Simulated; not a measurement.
Records of electronic-structure calculations.

```
! title: Pt wire along [110], 17 atoms a period: bands along the axis
! method: DFT PBE, plane waves, PAW; relaxation of a wire's period; PAW set soft_1 (and 1 further level or step)
! program: unnamed code
! settings of one run: cutoff 420 eV, 1×1×29 k-mesh, Fermi-Dirac occupations, smearing width 0.05 eV, PAW set soft 1
! cost: 2 runs, 8.9 min in all on 4 threads of Arm Neoverse V1, shared host (the runs of this entry)
! notes: Values taken over the cell’s volume include its vacuum. Spin-orbit coupling is left out. Spin-orbit coupling is left out, which matters for the bands of heavy atoms.
! cell length, PBE: 2.677 Å
! ballistic conductance by band crossings, a lower bound, PBE: 18 G₀
CELL_PARAMETERS angstrom
14.74000 0.00000 0.00000
0.00000 15.22200 0.00000
0.00000 0.00000 2.67733
ATOMIC_POSITIONS crystal
Pt 0.22223 0.67132 0.00000
Pt 0.22509 0.49999 0.00000
Pt 0.50000 0.71531 0.00000
Pt 0.50000 0.49999 0.00000
Pt 0.77777 0.67132 0.00000
Pt 0.77491 0.49999 0.00000
Pt 0.35009 0.23526 0.50000
Pt 0.36888 0.41035 0.50000
Pt 0.36888 0.58963 0.50000
Pt 0.35009 0.76472 0.50000
Pt 0.64991 0.23526 0.50000
Pt 0.63112 0.41035 0.50000
Pt 0.63112 0.58963 0.50000
Pt 0.64991 0.76472 0.50000
Pt 0.22223 0.32866 0.00000
Pt 0.50000 0.28467 0.00000
Pt 0.77777 0.32866 0.00000
```

[Logs are printed without paths, hosts, clocks, repeated set-up lines and the standing remarks that a program may print on its own settings, such as how far it seeks lower states.]

[Hosts, paths, dates, database ids (printed as entryN), source tags and the programs' standing remarks are cut or masked in the printed files.]
